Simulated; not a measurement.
Entries from a set of simulations; values are calculated unless marked as measured.

**The 1T-SbSI bilayer (AA) between two gates**

The cell holds 6 atoms: 2 I, 2 Sb and 2 S. Its edges and angles: a = 4.024 Å, b = 4.024 Å, c = 48.846 Å, α = 90.0°, β = 90.0°, γ = 120.0°. Regions: layer 1: 1T-SbSI, 3 atoms (1 I, 1 Sb and 1 S); layer 2: 1T-SbSI, 3 atoms (1 I, 1 Sb and 1 S). Vacuum lies along c.

```yaml
method: plane-wave DFT, PBE-D3(BJ), built-in PAW (and 2 further levels or steps)
program: unnamed code
settings_of_one_run: cutoff 420 eV, 42×42×1 k-mesh, Fermi-Dirac occupations, smearing width 0.02585 eV, 2 layers, stack 1T-SbSI bilayer (AA), gates two, alike, added electrons 0, PAW set soft 2, distance from the layer to a gate 4 Å
cost: 12 runs, 49 min in all on 4 threads of Arm Neoverse V2, shared host (the runs of this entry)
notes: The program’s warnings: xc potential rough in thin density. Spin-orbit coupling is left out, which matters for the bands of elements this heavy.
gap_with_uncharged_gates: 1.32 eV
gate_voltage_at_6x1e13_holes_per_cm2: -2.45 V
gate_voltage_at_6x1e13_electrons_per_cm2: +2.51 V
total_capacitance_near_4x1e13_holes_per_cm2: 5.46 µF/cm²
```

Putting 6×10¹³ holes per cm² on the layer takes -2.45 V on the gates; how far the Fermi level moves against the bands is taken for single layers without spin and with an even electron count alone. Between the first holes and the first electrons the voltage runs over 1.59 V: the drop across the plates for that charge, plus the way of the Fermi level through the region of the 1.32 eV gap. The zero of the voltage lies where the smearing puts the uncharged Fermi level.

[Logs are printed without paths, hosts, clocks, repeated set-up lines and the standing remarks that a program may print on its own settings, such as how far it seeks lower states.]

[Hosts, paths, dates, database ids (printed as entryN), source tags and the programs' standing remarks are cut or masked in the printed files.]

[Maps of the electrostatic potential energy from the program leave out the sawtooth potential of an applied field or a dipole correction, so their vacuum need not be flat; planar profiles and work functions include it.]
